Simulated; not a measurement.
# Lattice dynamics of BaCuAgS2 (built on the sites of a database entry of BaAg2S2)

How does BaCuAgS2 (built on the sites of a database entry of BaAg2S2) vibrate, and is this structure a minimum?

Program: an electronic-structure code. Level of theory: DFT PBEsol, scalar-relativistic, plane waves, PAW. Results are calculated unless marked as measured.

The structure was built from a prototype and need not be the compound's stable phase.

## 1. Set-up

It takes space group P3m1 (No. 156, trigonal). The conventional cell has a = 4.338 Å, b = 4.338 Å, c = 7.115 Å, α = 90.00°, β = 90.00°, γ = 120.00°. Nearest to Ba lie 6 S at 3.08 Å. Nearest to Ag lie 4 S at 2.63 to 2.66 Å. Cu has 4 S at 2.63 to 2.66 Å nearest. S has 1 Ag at 2.63 Å and 3 Cu at 2.66 Å and 3 Ba at 3.08 Å nearest. Nearest to S lie 1 Cu at 2.63 Å and 3 Ag at 2.66 Å and 3 Ba at 3.08 Å. Farther neighbours and most contacts between anions are not listed.

## 2. Rough relaxation

A rough relaxation comes first, because large forces or stress need no tight tolerances yet.

Input file input.yaml:

```yaml
crystal:
  lattice:
    - [4.33755, 0.0, 0.0]
    - [-2.16878, 3.75643, 0.0]
    - [0.0, 0.0, 7.11454]
  atoms:
    - { symbol: Ba, position: [0.0, 0.0, 0.0] }
    - { symbol: Ag, position: [0.3333333333, 0.6666666667, 0.6225] }
    - { symbol: Cu, position: [0.6666666667, 0.3333333333, 0.3775] }
    - { symbol: S, position: [0.3333333333, 0.6666666667, 0.2529] }
    - { symbol: S, position: [0.6666666667, 0.3333333333, 0.7471] }
kpoints:
  mp_grid: { grid: [6, 6, 4] }
hamiltonian:
  xc: pbesol
scf:
  occupations: { method: gaussian, width: 0.1 }
output:
  forces: true
  stress: true
  eigenvalues: true
relax:
  adjacent_minimum: "off"
  f_tol: 0.05
  max_steps: 80
  cell: { stress_tol: 0.5 }
```

Launch:

```
$ dft run input.yaml --threads 8 --pin off --max-ram 14336MiB --backend cpu --events-out ev --progress --plain --runs-dir out
```

Numbers of over 12 decimals in the logs are rounded to 6 here.

What it wrote:

```text
The last accepted step is kept in <dir> (removed where the run ends without a failure and the disk answers)
Engine: dft, aarch64-unknown-linux-gnu
Pseudopotentials: kind: paw
Pseudopotential: Ba, paw, valence charge 10, recommended cutoff 420 eV (normal), Ba.paw
Pseudopotential: Ag, paw, valence charge 19, recommended cutoff 420 eV (normal), Ag.paw
[...]
- [4.168569, 2.7742896855583146e-6, -3.129399785505401e-18]
    - [-2.084287, 3.610085, 4.370390849155769e-18]
    - [-5.132909318734783e-18, 5.313872936850086e-18, 7.045017]
  atoms:
    - { symbol: Ba, position: [0, 0, 0.000667379] }
    - { symbol: Ag, position: [0.333333, 0.666667, 0.625468] }
    - { symbol: Cu, position: [0.666667, 0.333333, 0.378531] }
    - { symbol: S, position: [0.333333, 0.666667, 0.269669] }
    - { symbol: S, position: [0.666667, 0.333333, 0.725665] }
[key lines of the parts left out:]
SCF converged after 6 iterations
Free energy (F): -21747.759437 eV
Fermi energy:    10.639451 eV
P = ⅓ Tr σ = 0.0980 GPa (0.980 kbar)
```

Elapsed: 8.6 s, on 8 threads of Arm Neoverse V2, shared host; peak memory 0.57 GiB.

Step by step:

| step | energy less that of the first step (eV) | largest force component (eV/Å) | pressure (GPa) | volume (Å³) |
| --- | --- | --- | --- | --- |
| 1 | 0.0000 | 0.9254 | -4.77 | 115.92 |
| 2 | -0.2871 | 0.2208 | -0.64 | 107.23 |
| 3 | -0.2946 | 0.0971 | 0.39 | 105.55 |
| 4 | -0.2977 | 0.0321 | 0.09 | 106.02 |
| 5* | -0.2960 | 0.0320 | 0.10 | 106.02 |

Relaxation steps marked * repeat the geometry before them on a plane-wave basis chosen anew for their cell, so energy and pressure can jump there.

Forces are held to the 6 operations that the run works with; a distortion that breaks them can't arise in this run.

| conventional cell, symmetrised | before | after | change |
| --- | --- | --- | --- |
| a (Å) | 4.338 | 4.169 | -3.9 % |
| b (Å) | 4.338 | 4.169 | -3.9 % |
| c (Å) | 7.115 | 7.045 | -1.0 % |
| volume (Å³/atom) | 23.18 | 21.20 | -8.5 % |

The atoms that moved most (Å, as changes of fractional coordinates times the final cell):

| atom | dx | dy | dz | length |
| --- | --- | --- | --- | --- |
| S5 | 0.000 | 0.000 | -0.151 | 0.151 |
| S4 | 0.000 | 0.000 | 0.118 | 0.118 |
| Ag2 | 0.000 | 0.000 | 0.021 | 0.021 |
| Cu3 | 0.000 | 0.000 | 0.007 | 0.007 |

Final coordinates:

```xyz
5
Lattice="4.1686 0.0000 0.0000 -2.0843 3.6101 0.0000 0.0000 0.0000 7.0450" Properties=species:S:1:pos:R:3 pbc="T T T"
Ba    0.0000    0.0000    0.0047
Ag    0.0000    2.4067    4.4064
Cu    2.0843    1.2034    2.6668
S     0.0000    2.4067    1.8998
S     2.0843    1.2034    5.1123
```

Numbers from this step:

```
pressure           : 0.09800 GPa
gap on the k-mesh  : 0.8103 eV
volume per atom    : 21.20 Å³
direct gap on mesh : 0.8103 eV
```

In this step the volume went from 23.18 to 21.20 Å³/atom.

## 3. Bringing the structure to rest

Harmonic phonons are second derivatives at a point where the forces vanish, and they are wanted at zero stress, so atoms and cell are relaxed first.

Input file input.yaml:

```yaml
crystal:
  lattice:
    - [4.1685691641, 2.7743e-06, 0.0]
    - [-2.0842869846, 3.6100854064, 0.0]
    - [0.0, 0.0, 7.0450167515]
  atoms:
    - { symbol: Ba, position: [0.0, 0.0, 0.0006673785] }
    - { symbol: Ag, position: [0.3333333333, 0.6666666667, 0.6254675798] }
    - { symbol: Cu, position: [0.6666666667, 0.3333333333, 0.3785310082] }
    - { symbol: S, position: [0.3333333333, 0.6666666667, 0.2696689951] }
    - { symbol: S, position: [0.6666666667, 0.3333333333, 0.7256650384] }
kpoints:
  mp_grid: { grid: [6, 6, 4] }
hamiltonian:
  xc: pbesol
scf:
  occupations: { method: gaussian, width: 0.02 }
output:
  forces: true
  stress: true
  eigenvalues: true
  write_density: true
  write_potential: true
  elf: true
  volumetric_format: npy
relax:
  adjacent_minimum: "off"
  f_tol: 0.005
  max_steps: 80
  cell: { stress_tol: 0.05 }
```

What it wrote:

```text
[...]
Crystal: 5 atoms, lattice volume = 106.020 Å³
Basis set: ecut = 420 eV, 2045 PW (Γ), exchange–correlation on 60×60×96 points (8 copies of the dense FFT grid, shifted against one another)
Bands: 36, of which v1, the nominal top of the filled ones, is band 30 counted from 1 (29 counted from 0)
Symmetry: 6 space group operations
[...]
k-points: 24 of 144 (time reversal used)
[...]
SCF iter   1: F=—  HF=-21747.781749 eV  |F-HF|=—  |Δ(HF+E_count)|=         —  Δρ=8.74e-3  dr2=8.08e-2  ethr=1.77e-3  ⟨swp⟩=7.4  Hψ=4204  notcnv=0
[...]
SCF iter   9: F=-21747.759437 eV  HF=-21747.759437 eV  |F-HF|=1.49e-8  |Δ(HF+E_count)|=   9.64e-8  Δρ=5.85e-6  dr2=3.75e-8  ethr=1.67e-10  ⟨swp⟩=14.9  Hψ=7280  notcnv=0
SCF 1 converged in 9 iterations: F = -21747.759437 eV  dr2 = 3.75e-8
[...]
relax step   1: F+E_penalty+E_count = -21747.75943733 eV  Δ(F+E_penalty+E_count) = +0.000e0 eV  max|allowed force component| = 3.198e-2 eV/Å  Δτ_max = 0.0000 Å  P = +0.098 GPa  Ω = 106.020 Å³  (9 SCF iters, dr2 threshold 1.00e-7 eV, accepted)
Crystal: 5 atoms, lattice volume = 106.193 Å³
[...]
SCF iter   6: F=-21747.759637 eV  HF=-21747.759637 eV  |F-HF|=7.72e-9  |Δ(HF+E_count)|=   9.15e-8  Δρ=4.51e-6  dr2=2.64e-8  ethr=1.07e-10  ⟨swp⟩=8.2  Hψ=6430  notcnv=0
SCF 2 converged in 6 iterations: F = -21747.759637 eV  dr2 = 2.64e-8
relax step   2: F+E_penalty+E_count = -21747.75963727 eV  Δ(F+E_penalty+E_count) = -1.999e-4 eV  max|allowed force component| = 2.893e-2 eV/Å  Δτ_max = 0.0040 Å  P = -0.011 GPa  Ω = 106.193 Å³  energy of the carried Pulay correction = -2.863e-5 eV  (6 SCF iters, dr2 threshold 6.39e-8 eV, accepted)
Crystal: 5 atoms, lattice volume = 106.210 Å³
[...]
SCF iter   6: F=-21747.759748 eV  HF=-21747.759748 eV  |F-HF|=3.17e-9  |Δ(HF+E_count)|=   3.78e-9  Δρ=3.49e-6  dr2=1.49e-8  ethr=8.72e-11  ⟨swp⟩=8.8  Hψ=5594  notcnv=0
SCF 3 converged in 6 iterations: F = -21747.759748 eV  dr2 = 1.49e-8
relax step   3: F+E_penalty+E_count = -21747.75974849 eV  Δ(F+E_penalty+E_count) = -1.112e-4 eV  max|allowed force component| = 8.391e-3 eV/Å  Δτ_max = 0.0067 Å  P = -0.027 GPa  Ω = 106.210 Å³  energy of the carried Pulay correction = -3.136e-5 eV  (6 SCF iters, dr2 threshold 5.23e-8 eV, accepted)
[...]
relax step   4: F+E_penalty+E_count = -21747.75976449 eV  Δ(F+E_penalty+E_count) = -1.599e-5 eV  max|allowed force component| = 1.355e-3 eV/Å  Δτ_max = 0.0011 Å  P = -0.011 GPa  Ω = 106.189 Å³  energy of the carried Pulay correction = -2.797e-5 eV  (6 SCF iters, dr2 threshold 4.40e-9 eV, accepted)
[...]
SCF iter   1: F=—  HF=-21747.759792 eV  |F-HF|=—  |Δ(HF+E_count)|=         —  Δρ=4.79e-5  dr2=5.47e-8  ethr=8.43e-7  ⟨swp⟩=3.3  Hψ=6374  notcnv=0
eigensolver tolerance schedule: the retry pair's looser diagonalisation over-reported the residual by 9238.72 of it (diagonalisation noise at an unbounded share of the residual, at the tolerance the schedule requests for it); recorded, not acted on — ethr = c·dr2/N_el stays at c = 1.0e-1
[...]
SCF iter   2: F=—  HF=-21747.759789 eV  |F-HF|=—  |Δ(HF+E_count)|=   3.07e-6  Δρ=2.43e-5  dr2=1.75e-8  ethr=9.12e-11  ⟨swp⟩=4.0  Hψ=2220  notcnv=0
[...]
SCF iter   7: F=-21747.759792 eV  HF=-21747.759792 eV  |F-HF|=3.64e-12  |Δ(HF+E_count)|=  4.73e-11  Δρ=5.64e-8  dr2=2.74e-12  ethr=1.00e-12  ⟨swp⟩=6.8  Hψ=4057  notcnv=0
SCF 5 converged in 7 iterations: F = -21747.759792 eV  dr2 = 2.74e-12
relax step   5: F+E_penalty+E_count = -21747.75979239 eV  Δ(F+E_penalty+E_count) = -2.791e-5 eV  max|allowed force component| = 1.350e-3 eV/Å  Δτ_max = 0.0000 Å  P = -0.011 GPa  Ω = 106.189 Å³  stress off target by 1.31e-2 GPa  SCF on the basis re-selected at this cell (its energy is not comparable with the rows above)  (7 SCF iters)
basis re-selected at this cell: Δ(F+E_penalty+E_count) = -2.791e-5 eV, ΔP = -0.000 GPa vs the last step (what re-selecting the basis moved, of the pressure what is left beyond the Pulay correction that the steps carried, after the strain that the cell walked since its last selection, with what the two solves' SCF thresholds leave and, on support functions, any second-order correction that the steps lacked; it is no m [...]
SCF converged after 7 iterations
Free energy (F): -21747.759792 eV
[...]
Internal energy: -21747.759792 eV  (E = F + TS)
E sigma→0 (E₀):  -21747.759792 eV
Fermi energy:    10.614210 eV
[...]
--- Forces (eV/Å), atoms counted from 1 ---
  atom   1  Ba    -0.00000000    -0.00000000     0.00068027
  atom   2  Ag     0.00000000     0.00000000     0.00025084
  atom   3  Cu    -0.00000000    -0.00000000    -0.00068103
  atom   4  S      0.00000000     0.00000000     0.00110045
  atom   5  S     -0.00000000    -0.00000000    -0.00135029
  max |Σ_I F_I| component: 2.35e-7 eV/Å
--- Stress (GPa, compression-positive) ---
       -0.013090      -0.000000      -0.000000
       -0.000000      -0.013090      -0.000000
       -0.000000      -0.000000      -0.006483
  P = ⅓ Tr σ = -0.0109 GPa (-0.109 kbar)
--- Band table (eV; the first three rows and the last of 24) ---
  k-point 0: bands = [... 26 lower, 9.5347, 10.0510, 10.2122, 10.2122, 11.0158, 12.4022, 12.6659, 13.6998, ... 2 higher]
  k-point 1: bands = [... 26 lower, 9.5839, 9.7856, 10.0605, 10.0605, 11.6426, 12.1840, 12.9397, 13.7027, ... 2 higher]
  k-point 2: bands = [... 26 lower, 9.6899, 9.6899, 9.8597, 9.8597, 11.8206, 12.5226, 13.2123, 13.6523, ... 2 higher]
  k-point 23: bands = [... 26 lower, 8.6892, 9.0469, 9.0847, 9.4038, 13.2283, 13.2616, 14.6786, 14.7024, ... 2 higher]
--- Relaxed structure (4 steps of the walk, 4 accepted, 1 SCFs on fresh bases) ---
[...]
cell:  # Å, volume = 106.1893 Å³
    - [4.173526, 2.7775620773730404e-6, 0]
    - [-2.086766, 3.614379, 0]
    - [1.0709442069431726e-19, 0, 7.039533]
  atoms:
    - { symbol: Ba, position: [0, 0, 0.000981481] }
    - { symbol: Ag, position: [0.333333, 0.666667, 0.627035] }
    - { symbol: Cu, position: [0.666667, 0.333333, 0.377506] }
    - { symbol: S, position: [0.333333, 0.666667, 0.269569] }
    - { symbol: S, position: [0.666667, 0.333333, 0.724909] }
```

It took 7.7 s on 8 threads; peak memory 0.57 GiB; 53 s of CPU time.

Step by step:

| step | energy less that of the first step (eV) | largest force component (eV/Å) | pressure (GPa) | volume (Å³) |
| --- | --- | --- | --- | --- |
| 1 | 0.0000 | 0.0320 | 0.10 | 106.02 |
| 2 | -0.0002 | 0.0289 | -0.01 | 106.19 |
| 3 | -0.0003 | 0.0084 | -0.03 | 106.21 |
| 4 | -0.0003 | 0.0014 | -0.01 | 106.19 |
| 5* | -0.0004 | 0.0014 | -0.01 | 106.19 |

Relaxation steps marked * repeat the geometry before them on a plane-wave basis chosen anew for their cell, so energy and pressure can jump there.

Forces are held to the 6 operations that the run works with; a distortion that breaks them can't arise in this run.

| conventional cell, symmetrised | before | after | change |
| --- | --- | --- | --- |
| a (Å) | 4.169 | 4.174 | +0.1 % |
| b (Å) | 4.169 | 4.174 | +0.1 % |
| c (Å) | 7.045 | 7.040 | -0.1 % |
| volume (Å³/atom) | 21.20 | 21.24 | +0.2 % |

The atoms that moved most (Å, as changes of fractional coordinates times the final cell):

| atom | dx | dy | dz | length |
| --- | --- | --- | --- | --- |
| Ag2 | 0.000 | 0.000 | 0.011 | 0.011 |
| Cu3 | 0.000 | 0.000 | -0.007 | 0.007 |
| S5 | 0.000 | 0.000 | -0.005 | 0.005 |

The relaxed structure:

```xyz
5
Lattice="4.1735 0.0000 0.0000 -2.0868 3.6144 0.0000 0.0000 0.0000 7.0395" Properties=species:S:1:pos:R:3 pbc="T T T"
Ba    0.0000    0.0000    0.0069
Ag    0.0000    2.4096    4.4140
Cu    2.0868    1.2048    2.6575
S     0.0000    2.4096    1.8976
S     2.0868    1.2048    5.1030
```

This step gave:

```
pressure           : -0.01089 GPa
gap on the k-mesh  : 0.8036 eV
volume per atom    : 21.24 Å³
direct gap on mesh : 0.8036 eV
```

Electrostatic potential energy in the ac plane at fractional y = 0.333, with atoms of Cu and S within 0.2 Å of it. With pseudopotentials it is smooth inside the atoms' cores, unlike the true potential.

Ten even steps from '_' (-37 eV) to '@' (13 eV), each cell a mean:
```
%%%%##%%%%@@@@@@@@@@@@@@@@@@
%%%%%%%%%%@@@@@@@@@@@@@@@@@@
@@@@@@@@@@@@@@@@@@%%@@@@@@@@
@@@@@@@@@@@@@@%%**++++##@@@@
@@@@@@@@@@@@%%++::::::==%%@@
@@@@@@@@@@@@##--::--::::**@@
@@@@@@@@@@@@##--::--::::**@@
@@@@@@@@@@@@%%++::..::==%%@@
@@@@@@@@@@@@@@%%**==++##@@@@
@@@@@@@@@@@@@@@@%%%%%%@@@@@@
@@@@@@@@@@@@@@@@%%%%%%@@@@@@
@@@@@@@@@@@@@@%%**==++##@@@@
@@@@@@@@@@@@%%++..____--%%@@
@@@@@@@@@@@@##--______..**@@
@@@@@@@@@@@@##--______..**@@
@@@@@@@@@@@@%%++..____--%%@@
@@@@@@@@@@@@@@%%**++++##@@@@
@@@@@@@@@@@@@@@@@@%%%%@@@@@@
@@@@@@@@@@@@@@@@@@@@@@@@@@@@
@@@@@@@@@@@@@@@@@@@@@@@@@@@@
@@%%%%%%@@@@@@@@@@@@@@@@@@@@
%%%%%%%%%%@@@@@@@@@@@@@@@@@@
%%%%####%%%%@@@@@@@@@@@@@@@@
```
Columns run along a (4.2 Å; values clipped at the 3rd and 97th percentile), rows up along c (7.0 Å). Atoms in or near the plane, at fractional coordinates: Cu at (0.67, 0.38), S at (0.67, 0.72).

Valence density in the ac plane at fractional y = 0.333, with atoms of Cu and S within 0.2 Å of it. It is the smooth field of the valence electrons, not physical close to the nuclei.

Ten steps, logarithmic in the rise over the least value, from '_' (0 e/Å³) to '@' (47 e/Å³), each cell a mean:
```
____..______________________
____________________________
________________........____
____________....::::::....__
____________..::::::::::..__
____________..::::....::....
____________..::::__..::....
____________..::::::::::....
____________....::::::....__
________________........____
________________......______
______________..::--::..____
____________..::++##**--..__
____________..==%%@@%%++..__
____________..==%%@@%%++..__
____________..::++##**--..__
______________..::::::..____
____________________________
____________________________
____________________________
____________________________
____________________________
____....____________________
```
Columns run along a (4.2 Å), rows up along c (7.0 Å). Atoms in or near the plane, at fractional coordinates: Cu at (0.67, 0.38), S at (0.67, 0.72).

ELF in the ac plane at fractional y = 0.333, with atoms of Cu and S within 0.2 Å of it. It is the smooth field of the valence electrons, not physical close to the nuclei.

Ten even steps from '0' (0.04) to '9' (0.86), each cell a mean:
```
35763101233100
13442013676410
00110147999852
10001379999984
21002599867997
31112699402897
21112599302797
21111389767985
11211268999973
11211135677642
11111112222211
00110011111111
11111111343211
12322112697311
34553112697311
46765211343211
57775311121112
45665321111112
23332211222111
11111000111100
11211000000000
24543100000000
36764200000001
```
Columns run along a (4.2 Å), rows up along c (7.0 Å). Atoms in or near the plane, at fractional coordinates: Cu at (0.67, 0.38), S at (0.67, 0.72).

In this step the volume went from 21.20 to 21.24 Å³/atom.

## 4. Relaxing to small forces for the phonons

Phonons need a cell at rest on their own settings, so the relaxation is repeated with tight tolerances on forces and stress on the k mesh and occupations of the first response run.

Input file input.yaml:

```yaml
crystal:
  lattice:
    - [4.1735264782, 2.7776e-06, 0.0]
    - [-2.0867656446, 3.6143785647, 0.0]
    - [0.0, 0.0, 7.0395325912]
  atoms:
    - { symbol: Ba, position: [0.0, 0.0, 0.0009814811] }
    - { symbol: Ag, position: [0.3333333333, 0.6666666667, 0.6270352365] }
    - { symbol: Cu, position: [0.6666666667, 0.3333333333, 0.3775061647] }
    - { symbol: S, position: [0.3333333333, 0.6666666667, 0.2695686128] }
    - { symbol: S, position: [0.6666666667, 0.3333333333, 0.7249085049] }
kpoints:
  mp_grid: { grid: [6, 6, 4] }
hamiltonian:
  xc: pbesol
scf:
  occupations: { method: fixed }
output:
  forces: true
  stress: true
  eigenvalues: true
relax:
  adjacent_minimum: "off"
  f_tol: 0.001
  max_steps: 60
  cell: { stress_tol: 0.01 }
```

What it wrote:

```text
[...]
Crystal: 5 atoms, lattice volume = 106.189 Å³
Basis set: ecut = 420 eV, 2045 PW (Γ), exchange–correlation on 60×60×96 points (8 copies of the dense FFT grid, shifted against one another)
Bands: 36, of which v1, the nominal top of the filled ones, is band 30 counted from 1 (29 counted from 0)
Symmetry: 6 space group operations
[...]
k-points: 24 of 144 (time reversal used)
[...]
cell:  # Å, volume = 106.1761 Å³
    - [4.173284, 2.7774545609290075e-6, 0]
    - [-2.086644, 3.614168, 0]
    - [0, 0, 7.039473]
  atoms:
    - { symbol: Ba, position: [0, 0, 0.00100255] }
    - { symbol: Ag, position: [0.333333, 0.666667, 0.627032] }
    - { symbol: Cu, position: [0.666667, 0.333333, 0.377496] }
    - { symbol: S, position: [0.333333, 0.666667, 0.269575] }
    - { symbol: S, position: [0.666667, 0.333333, 0.724894] }
[key lines of the parts left out:]
SCF converged after 7 iterations
Free energy (F): -21747.759793 eV
Fermi energy:    10.214383 eV
P = ⅓ Tr σ = -0.0024 GPa (-0.024 kbar)
```

Run time: 4.6 s. Hardware: 8 threads; peak memory 0.55 GiB.

Little changed from the start: no atom moved by 0.005 Å and no cell edge by 0.1 %.

Numbers from this step:

```yaml
pressure: -0.002397 GPa
gap_on_the_k_mesh: 0.8037 eV
direct_gap_on_mesh: 0.8037 eV
```

The largest force component left is 0.86 meV/Å and the pressure is -0.002 GPa, within the tolerances set. The cell now holds 21.24 Å³/atom.

(Part 1 of 3 ends here.)

[Logs are printed without paths, hosts, clocks, repeated set-up lines and the standing remarks that a program may print on its own settings, such as how far it seeks lower states.]

[Hosts, paths, dates, database ids (printed as entryN), source tags and the programs' standing remarks are cut or masked in the printed files.]
